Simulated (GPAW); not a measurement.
# Ballistic transport through a Li chain with an H atom bridging one bond, from relaxation to T(E)

Aim: the conductance of a Li chain with an H atom bridging one bond after relaxation, and whether geometry, basis or functional moves it most.

Calculated with GPAW 26.7.0; GPAW LCAO, PAW setups; relaxation of the junction within the symmetry of its start, lead ends held, in the first sound run; inputs show where later runs differ.

Report form: the programs' logs are mostly left out.

## 1. The structure

The cell holds 13 atoms: 12 Li and 1 H. Cell: a = 9.000 Å, b = 9.000 Å, c = 35.600 Å, α = 90.0°, β = 90.0°, γ = 90.0°. Regions: left lead, 6 atoms (6 Li); channel, 1 atom (1 H); right lead, 6 atoms (6 Li). Vacuum lies along a and b. The structure is stacked along c, and the current runs across the ab planes.

## 2. Relaxing the atoms

Transmission follows bond lengths closely, so the atoms between the held lead ends are relaxed first, within whatever symmetry the start has.

File run.py:

```python
import json
from ase import Atoms
from ase.constraints import FixAtoms
from ase.optimize import BFGS
from gpaw import GPAW, FermiDirac

device = Atoms(
    ['Li', 'Li', 'Li', 'Li', 'Li', 'Li', 'H', 'Li', 'Li', 'Li', 'Li', 'Li', 'Li'],
    positions=[
        [4.50000, 4.50000, 1.47500],
        [4.50000, 4.50000, 4.42500],
        [4.50000, 4.50000, 7.37500],
        [4.50000, 4.50000, 10.32500],
        [4.50000, 4.50000, 13.27500],
        [4.50000, 4.50000, 16.22500],
        [5.04772, 4.50000, 17.80000],
        [4.50000, 4.50000, 19.37500],
        [4.50000, 4.50000, 22.32500],
        [4.50000, 4.50000, 25.27500],
        [4.50000, 4.50000, 28.22500],
        [4.50000, 4.50000, 31.17500],
        [4.50000, 4.50000, 34.12500]],
    cell=[[9.0, 0.0, 0.0], [0.0, 9.0, 0.0], [0.0, 0.0, 35.6]],
    pbc=True)

device.set_constraint(FixAtoms([0, 1, 2, 3, 4, 8, 9, 10, 11, 12]))
device.calc = GPAW(mode='lcao', basis='dzp', xc='PBE', h=0.18,
                   kpts={'size': (1, 1, 2), 'gamma': True},
                   symmetry={'tolerance': 1e-3, 'extra_ids': [1, 1, 1, 1, 1, 0, 0, 0, 1, 1, 1, 1, 1]},
                   occupations=FermiDirac(0.1), maxiter=250,
                   mixer=dict(beta=0.1, nmaxold=8, weight=100.0),
                   convergence=dict(density=0.0001), txt='relax.txt')
path = []
opt = BFGS(device, maxstep=0.15)
opt.attach(lambda: path.append((device.get_potential_energy(), device.positions.tolist(), device.get_forces().tolist())))
relaxed = bool(opt.run(fmax=0.05, steps=50))
json.dump(dict(relaxed=relaxed, path=path, positions=device.positions.tolist(), moments=device.get_magnetic_moments().tolist(),
               forces=device.get_forces(apply_constraint=False).tolist()), open('result.json', 'w'))
```

The run is started by

```
> OMP_NUM_THREADS=1 OPENBLAS_NUM_THREADS=1 python run.py
```

Elapsed: 3 min, on 1 thread of Arm Neoverse V1, shared host; peak memory 1.4 GiB.

The steps of the relaxation:

| step | energy less that of the first step (eV) | largest force (eV/Å) |
| --- | --- | --- |
| 1 | 0.0000 | 0.1592 |
| 2 | -0.0010 | 0.1546 |
| 3 | -0.0217 | 0.2091 |
| 4 | -0.0232 | 0.1625 |
| 5 | -0.0252 | 0.1239 |
| 6 | -0.0306 | 0.0745 |
| 7 | -0.0360 | 0.0610 |
| 8 | -0.0422 | 0.0245 |

The atoms that moved most (Å):

```csv
atom,dx,dy,dz,length
H7,-0.228,0.000,0.000,0.228
Li8,0.163,0.000,0.074,0.179
Li6,0.163,0.000,-0.074,0.179
```

The relaxed structure:

```cif
data_structure
_symmetry_space_group_name_H-M 'P 1'
_symmetry_Int_Tables_number 1
_cell_length_a 9.0000
_cell_length_b 9.0000
_cell_length_c 35.6000
_cell_angle_alpha 90.000
_cell_angle_beta 90.000
_cell_angle_gamma 90.000
_cell_volume 2883.60
loop_
_atom_site_label
_atom_site_type_symbol
_atom_site_fract_x
_atom_site_fract_y
_atom_site_fract_z
_atom_site_occupancy
Li1 Li 0.50000 0.50000 0.04143 1
Li2 Li 0.50000 0.50000 0.12430 1
Li3 Li 0.50000 0.50000 0.20716 1
Li4 Li 0.50000 0.50000 0.29003 1
Li5 Li 0.50000 0.50000 0.37289 1
Li6 Li 0.51809 0.50000 0.45369 1
H7 H 0.53551 0.50000 0.50000 1
Li8 Li 0.51809 0.50000 0.54631 1
Li9 Li 0.50000 0.50000 0.62711 1
Li10 Li 0.50000 0.50000 0.70997 1
Li11 Li 0.50000 0.50000 0.79284 1
Li12 Li 0.50000 0.50000 0.87570 1
Li13 Li 0.50000 0.50000 0.95857 1
```

The relaxation lowered the energy of the cell by 0.0422 eV (energies extrapolated to zero smearing; the optimiser's log prints free energies). The largest force left on a free atom is 0.025 eV/Å.

## 3. GPAW, dzp

The script solves lead and junction separately, takes H and S in the orbital basis, and joins semi-infinite leads through their self-energies; the dzp basis is the working standard.

This step: GPAW LCAO, PAW setups; Landauer transmission from Green's functions with principal layers (ASE), zero bias (GPAW 26.7.0).

File run.py:

```python
import json
import numpy as np
from ase import Atoms
from ase.transport.calculators import TransportCalculator
from gpaw import GPAW, FermiDirac
from gpaw.lcao.tools import get_lcao_hamiltonian
from scipy.linalg import eigh

# The junction with lead layers at both ends, along the third cell vector
device = Atoms(
    ['Li', 'Li', 'Li', 'Li', 'Li', 'Li', 'H', 'Li', 'Li', 'Li', 'Li', 'Li', 'Li'],
    positions=[
        [4.50000, 4.50000, 1.47500],
        [4.50000, 4.50000, 4.42500],
        [4.50000, 4.50000, 7.37500],
        [4.50000, 4.50000, 10.32500],
        [4.50000, 4.50000, 13.27500],
        [4.66284, 4.50000, 16.15140],
        [4.81957, 4.50000, 17.80000],
        [4.66284, 4.50000, 19.44860],
        [4.50000, 4.50000, 22.32500],
        [4.50000, 4.50000, 25.27500],
        [4.50000, 4.50000, 28.22500],
        [4.50000, 4.50000, 31.17500],
        [4.50000, 4.50000, 34.12500]],
    cell=[[9.0, 0.0, 0.0], [0.0, 9.0, 0.0], [0.0, 0.0, 35.6]],
    pbc=True)

# One principal layer of the lead: the first 3 atoms of the device
lead = Atoms(
    ['Li', 'Li', 'Li'],
    positions=[
        [4.50000, 4.50000, 1.47500],
        [4.50000, 4.50000, 4.42500],
        [4.50000, 4.50000, 7.37500]],
    cell=[[9.0, 0.0, 0.0], [0.0, 9.0, 0.0], [0.0, 0.0, 8.85]],
    pbc=True)

settings = dict(mode='lcao', basis='dzp', xc='PBE', h=0.2,
                occupations=FermiDirac(0.1), maxiter=250,
                mixer=dict(beta=0.1, nmaxold=8, weight=100.0),
                convergence=dict(density=0.0001))
energies = np.arange(-2, 2 + 1e-9, 0.025)
eta = 0.0001
n1, n2 = 1, 1
# k and -k transmit alike, so half of the mesh across the current serves
mesh = [(i, j) for i in range(n1) for j in range(n2) if (i, j) <= (-i % n1, -j % n2)]
weights = np.array([1 if (i, j) == (-i % n1, -j % n2) else 2 for i, j in mesh]) / (n1 * n2)

# [... helper functions left out ...]
fermi_lead = ground_state(lead, (1, 1, 13), 'lead.txt')
fermi_device = ground_state(device, (1, 1, 2), 'device.txt')
# [... loop over the mesh left out, but for ...]
        # Shift the lead onto the potential of the device's first layer
        shift = ((H[:, 0, 0] - H0[:, 0, 0]) / S0[0, 0]).real.mean()
# [...]
kT = 8.617333e-5 * 300
bias = [0.1, 0.2, 0.5, 1.0, 1.5, 2.0]
# [... integrals and printing left out ...]
```

Wall time 31 s (1 thread); peak memory 1 GiB.

This step gave:

```yaml
conductance: 0.01780 G₀
thermopower: -5.274 μV/K
largest_coupling_past_the_next_principal_layer: 1.28e-8 eV
largest_misfit_of_the_first_principal_layer: 0.02628 eV
shift_that_aligns_the_lead: 0.001295 eV
basis_functions_of_the_junction: 65
basis_functions_of_a_principal_layer: 15
transmission_at_the_fermi_level_one_spin: 0.01782
open_channels_of_the_lead_at_the_fermi_level_one_spin: 1
```

One spin. Transmission, zone mean against energy, zero at the Fermi level:

| energy (eV) | transmission, zone mean |
| --- | --- |
| -2.000 | 0 |
| -1.800 | 0 |
| -1.600 | 0 |
| -1.400 | 0 |
| -1.200 | 0 |
| -1.000 | 0 |
| -0.800 | 5.4e-12 |
| -0.600 | 0.00576 |
| -0.400 | 0.0106 |
| -0.200 | 0.0147 |
| 0.000 | 0.0178 |
| 0.200 | 0.0203 |
| 0.400 | 0.0245 |
| 0.600 | 0.0323 |
| 0.800 | 0.0436 |
| 1.000 | 0.0574 |
| 1.200 | 0.0702 |
| 1.400 | 0.0787 |
| 1.525 | 0.0804 |
| 1.600 | 0.0796 |
| 1.800 | 0.0699 |
| 2.000 | 0.0489 |

Crossings of the lead's bands, unfolded to its shortest repeat. Open channels, zone mean against energy, zero at the Fermi level:

| energy (eV) | open channels, zone mean |
| --- | --- |
| -0.800 | 0 |
| -0.600 | 1 |
| -0.400 | 1 |
| -0.200 | 1 |
| 0.000 | 1 |
| 0.200 | 1 |
| 0.400 | 1 |
| 0.600 | 1 |
| 0.800 | 1 |
| 1.000 | 1 |
| 1.200 | 1 |
| 1.400 | 1 |
| 1.600 | 1 |
| 1.800 | 1 |
| 2.000 | 1 |

Not self-consistent under bias; the bias window is split evenly. Table of current through one cell, from the zero-bias transmission by bias:

| bias (V) | current through one cell, from the zero-bias transmission (μA) |
| --- | --- |
| 0.100 | 0.138 |
| 0.200 | 0.275 |
| 0.500 | 0.684 |
| 1.000 | 1.36 |
| 1.500 | 2.11 |
| 2.000 | 3.06 |

Transmission of the three most open eigenchannels against energy, zero at the Fermi level:

```
energy (eV)  channel 1  channel 2 = channel 3
     -0.800    5.4e-12                      0
     -0.700    0.00268                      0
     -0.600    0.00576                      0
     -0.500    0.00831                      0
     -0.400     0.0106                      0
     -0.300     0.0127                      0
     -0.200     0.0147                      0
     -0.100     0.0164                      0
      0.000     0.0178                      0
      0.100     0.0190                      0
      0.200     0.0203                      0
      0.300     0.0220                      0
      0.400     0.0245                      0
      0.500     0.0278                      0
      0.600     0.0323                      0
      0.700     0.0374                      0
      0.800     0.0436                      0
      0.900     0.0504                      0
      1.000     0.0574                      0
      1.100     0.0641                      0
      1.200     0.0702                      0
      1.300     0.0752                      0
      1.400     0.0787                      0
      1.500     0.0803                      0
      1.600     0.0796                      0
      1.700     0.0761                      0
      1.800     0.0699                      0
      1.900     0.0608                      0
      2.000     0.0489                      0
```

Couplings past the next layer reach 1.3e-8 eV, small enough to drop; the matrix elements of the cell's first layer differ from the bulk lead's by up to 0.026 eV. That layer keeps its own values in the calculation, and only beyond it is the lead taken as perfect. The Fermi levels of lead and junction count from different zeros of potential, one for each periodic cell; with both set to zero, the small remaining shift is what aligns them. By hand: G = 0.01780 × 77.48 μS = 1.38 μS, a resistance of 725 kΩ; at 0.1 V a linear junction would pass 0.138 μA, and the integral over the bias window gives 0.138 μA. Mott's formula, S = -(π²/3)(k_B²T/e) d ln T/dE, has the prefactor 7.33 μV/K·eV at 300 K; T = 0.01750 at -0.025 eV and 0.01812 at 0.025 eV give a slope of 0.697 per eV and S = -5.11 μV/K, beside -5.27 μV/K from the thermal integral, which interpolates the same grid.

## 4. GPAW, szp: basis = "szp(dzp)"

The second zeta is dropped, the polarisation orbitals stay.

Edit run.py of step 3 so:

```diff
@@ -38,3 +38,3 @@
 
-settings = dict(mode='lcao', basis='dzp', xc='PBE', h=0.2,
+settings = dict(mode='lcao', basis='szp(dzp)', xc='PBE', h=0.2,
                 occupations=FermiDirac(0.1), maxiter=250,
```

Run time: 25 s. Hardware: 1 thread; peak memory 1 GiB.

This step gave:

| Property | Result |
| --- | --- |
| conductance | 0.02694 G₀ |
| thermopower | -7.274 μV/K |
| largest coupling past the next principal layer | 1.26e-8 eV |
| largest misfit of the first principal layer | 0.02758 eV |
| shift that aligns the lead | 0.001109 eV |
| basis functions of the junction | 52 |
| basis functions of a principal layer | 12 |
| transmission at the Fermi level (one spin) | 0.02697 |

One spin. Transmission, zone mean against energy, zero at the Fermi level:

energy (eV), transmission, zone mean and a bar:
```
   -2.000     0.0000 
   -1.900     0.0000 
   -1.800     0.0000 
   -1.700     0.0000 
   -1.600     0.0000 
   -1.500     0.0000 
   -1.400     0.0000 
   -1.300     0.0000 
   -1.200     0.0000 
   -1.100     0.0000 
   -1.000     0.0000 
   -0.900     0.0000 
   -0.800     0.0000 
   -0.700     0.0032 #
   -0.600     0.0072 ##
   -0.500     0.0108 ####
   -0.400     0.0142 #####
   -0.300     0.0175 ######
   -0.200     0.0210 #######
   -0.100     0.0242 ########
    0.000     0.0270 #########
    0.100     0.0295 ##########
    0.200     0.0321 ###########
    0.300     0.0352 ############
    0.400     0.0391 #############
    0.500     0.0439 ###############
    0.600     0.0500 #################
    0.700     0.0562 ###################
    0.800     0.0632 ######################
    0.900     0.0700 ########################
    1.000     0.0762 ##########################
    1.100     0.0813 ############################
    1.200     0.0849 #############################
    1.300     0.0869 ##############################
    1.350     0.0872 ##############################
    1.400     0.0871 ##############################
    1.500     0.0854 #############################
    1.600     0.0817 ############################
    1.700     0.0760 ##########################
    1.800     0.0681 #######################
    1.900     0.0579 ####################
    2.000     0.0456 ################
```

Crossings of the lead's bands, unfolded to its shortest repeat. Open channels, zone mean against energy, zero at the Fermi level:

```
energy (eV)  open channels, zone mean
     -0.800                         0
     -0.700                         1
     -0.600                         1
     -0.500                         1
     -0.400                         1
     -0.300                         1
     -0.200                         1
     -0.100                         1
      0.000                         1
      0.100                         1
      0.200                         1
      0.300                         1
      0.400                         1
      0.500                         1
      0.600                         1
      0.700                         1
      0.800                         1
      0.900                         1
      1.000                         1
      1.100                         1
      1.200                         1
      1.300                         1
      1.400                         1
      1.500                         1
      1.600                         1
      1.700                         1
      1.800                         1
      1.900                         1
      2.000                         1
```

Not self-consistent under bias; the bias window is split evenly. The current through one cell, from the zero-bias transmission by bias:

| bias (V) | current through one cell, from the zero-bias transmission (μA) |
| --- | --- |
| 0.100 | 0.209 |
| 0.200 | 0.417 |
| 0.500 | 1.04 |
| 1.000 | 2.07 |
| 1.500 | 3.19 |
| 2.000 | 4.51 |

Transmission of the three most open eigenchannels against energy, zero at the Fermi level:

| energy (eV) | channel 1 | channel 2 = channel 3 |
| --- | --- | --- |
| -0.800 | 0 | 0 |
| -0.600 | 0.00725 | 0 |
| -0.400 | 0.0142 | 0 |
| -0.200 | 0.0210 | 0 |
| 0.000 | 0.0270 | 0 |
| 0.200 | 0.0321 | 0 |
| 0.400 | 0.0391 | 0 |
| 0.600 | 0.0500 | 0 |
| 0.800 | 0.0632 | 0 |
| 1.000 | 0.0762 | 0 |
| 1.200 | 0.0849 | 0 |
| 1.400 | 0.0871 | 0 |
| 1.600 | 0.0817 | 0 |
| 1.800 | 0.0681 | 0 |
| 2.000 | 0.0456 | 0 |

The conductance, 0.0269 G₀, lies 51 % above that of the dzp run.

## 5. Minimal basis

The minimal basis is the cheapest rung: no second zeta and no polarisation.

Edit run.py of step 4 so:

```diff
@@ -38,3 +38,3 @@
 
-settings = dict(mode='lcao', basis='szp(dzp)', xc='PBE', h=0.2,
+settings = dict(mode='lcao', basis='sz(dzp)', xc='PBE', h=0.2,
                 occupations=FermiDirac(0.1), maxiter=250,
```

The job ended after 22 s (1 thread; peak memory 0.96 GiB).

This step gave:

* conductance: 0.1952 G₀
* thermopower: 2.483 μV/K
* largest coupling past the next principal layer: 1.25e-8 eV
* largest misfit of the first principal layer: 0.006551 eV
* shift that aligns the lead: 0.004609 eV
* basis functions of the junction: 13
* basis functions of a principal layer: 3
* transmission at the Fermi level (one spin): 0.1953

One spin. The transmission, zone mean by energy, zero at the Fermi level:

energy (eV), transmission, zone mean and a bar:
```
   -2.000      0.000 
   -1.900      0.000 
   -1.800      0.000 
   -1.700      0.000 
   -1.600      0.000 
   -1.500      0.000 
   -1.400      0.000 
   -1.300      0.000 
   -1.200      0.000 
   -1.100      0.000 
   -1.000      0.004 
   -0.900      0.047 ####
   -0.800      0.088 #######
   -0.700      0.118 #########
   -0.600      0.139 ###########
   -0.500      0.160 #############
   -0.400      0.180 ##############
   -0.300      0.196 ###############
   -0.200      0.203 ################
   -0.100      0.201 ################
    0.000      0.195 ###############
    0.100      0.188 ###############
    0.200      0.183 ##############
    0.300      0.181 ##############
    0.400      0.183 ##############
    0.500      0.188 ###############
    0.600      0.196 ###############
    0.700      0.207 ################
    0.800      0.220 #################
    0.900      0.234 ##################
    1.000      0.249 ###################
    1.100      0.264 #####################
    1.200      0.279 ######################
    1.300      0.294 #######################
    1.400      0.309 ########################
    1.500      0.322 #########################
    1.600      0.336 ##########################
    1.700      0.348 ###########################
    1.800      0.360 ############################
    1.900      0.372 #############################
    2.000      0.384 ##############################
```

The conductance, 0.195 G₀, lies a factor of 11 above that of the dzp run.

## 6. LDA in the dzp basis: xc = "LDA"

Back in the dzp basis, the functional changes from PBE to LDA, to set the spread between functionals beside that between bases.

Edit run.py of step 5 so:

```diff
@@ -38,3 +38,3 @@
 
-settings = dict(mode='lcao', basis='sz(dzp)', xc='PBE', h=0.2,
+settings = dict(mode='lcao', basis='dzp', xc='LDA', h=0.2,
                 occupations=FermiDirac(0.1), maxiter=250,
```

Wall time 23 s (1 thread); peak memory 1 GiB.

This step gave:

| Property | Result |
| --- | --- |
| conductance | 0.02093 G₀ |
| thermopower | -6.448 μV/K |
| largest coupling past the next principal layer | 5.76e-9 eV |
| largest misfit of the first principal layer | 0.02329 eV |
| shift that aligns the lead | 0.001306 eV |
| basis functions of the junction | 65 |
| basis functions of a principal layer | 15 |
| transmission at the Fermi level (one spin) | 0.02098 |

The conductance, 0.0209 G₀, lies 18 % above that of the dzp run.

## 7. Without the relaxation: geometry = "as built"

The dzp basis with PBE on the structure as first built shows what the relaxation was worth.

Edit run.py of step 6 so:

```diff
@@ -17,5 +17,5 @@
         [4.50000, 4.50000, 13.27500],
-        [4.66284, 4.50000, 16.15140],
-        [4.81957, 4.50000, 17.80000],
-        [4.66284, 4.50000, 19.44860],
+        [4.50000, 4.50000, 16.22500],
+        [5.04772, 4.50000, 17.80000],
+        [4.50000, 4.50000, 19.37500],
         [4.50000, 4.50000, 22.32500],
@@ -38,3 +38,3 @@
 
-settings = dict(mode='lcao', basis='dzp', xc='LDA', h=0.2,
+settings = dict(mode='lcao', basis='dzp', xc='PBE', h=0.2,
                 occupations=FermiDirac(0.1), maxiter=250,
```

Elapsed: 28 s, on 1 thread; peak memory 1 GiB.

This step gave:

| Item | Value |
| --- | --- |
| conductance | 0.01967 G₀ |
| thermopower | -3.418 μV/K |
| largest coupling past the next principal layer | 1.28e-8 eV |
| largest misfit of the first principal layer | 0.02534 eV |
| shift that aligns the lead | 0.001064 eV |
| transmission at the Fermi level (one spin) | 0.01971 |

One spin. The transmission, zone mean by energy, zero at the Fermi level:

| energy (eV) | transmission, zone mean |
| --- | --- |
| -2.000 | 0 |
| -1.900 | 0 |
| -1.800 | 0 |
| -1.700 | 0 |
| -1.600 | 0 |
| -1.500 | 0 |
| -1.400 | 0 |
| -1.300 | 0 |
| -1.200 | 0 |
| -1.100 | 0 |
| -1.000 | 0 |
| -0.900 | 0 |
| -0.800 | 7.0e-12 |
| -0.700 | 0.00325 |
| -0.600 | 0.00696 |
| -0.500 | 0.0100 |
| -0.400 | 0.0126 |
| -0.300 | 0.0149 |
| -0.200 | 0.0170 |
| -0.100 | 0.0186 |
| 0.000 | 0.0197 |
| 0.100 | 0.0205 |
| 0.200 | 0.0213 |
| 0.300 | 0.0224 |
| 0.400 | 0.0241 |
| 0.500 | 0.0265 |
| 0.600 | 0.0298 |
| 0.700 | 0.0333 |
| 0.800 | 0.0375 |
| 0.900 | 0.0417 |
| 1.000 | 0.0457 |
| 1.100 | 0.0490 |
| 1.200 | 0.0514 |
| 1.300 | 0.0525 |
| 1.325 | 0.0526 |
| 1.400 | 0.0522 |
| 1.500 | 0.0502 |
| 1.600 | 0.0465 |
| 1.700 | 0.0412 |
| 1.800 | 0.0346 |
| 1.900 | 0.0270 |
| 2.000 | 0.0191 |

The conductance, 0.0197 G₀, lies 11 % above that of the dzp run.

## 8. The ladder

Times are for 1 thread of Arm Neoverse V1, shared host. The series side by side:

```
no.      run  conductance (G₀)  time  memory (GiB)
  1      dzp           0.01780  31 s             1
  2      szp           0.02694  25 s             1
  3       sz            0.1952  22 s          0.96
  4  dzp LDA           0.02093  23 s             1
  5  asbuilt           0.01967  28 s             1
```

(Part 1 of 2 ends here.)

[Logs are printed without paths, hosts, clocks, repeated set-up lines and the standing remarks that a program may print on its own settings, such as how far it seeks lower states.]

[Hosts, paths, dates, database ids (printed as entryN), source tags and the programs' standing remarks are cut or masked in the printed files.]
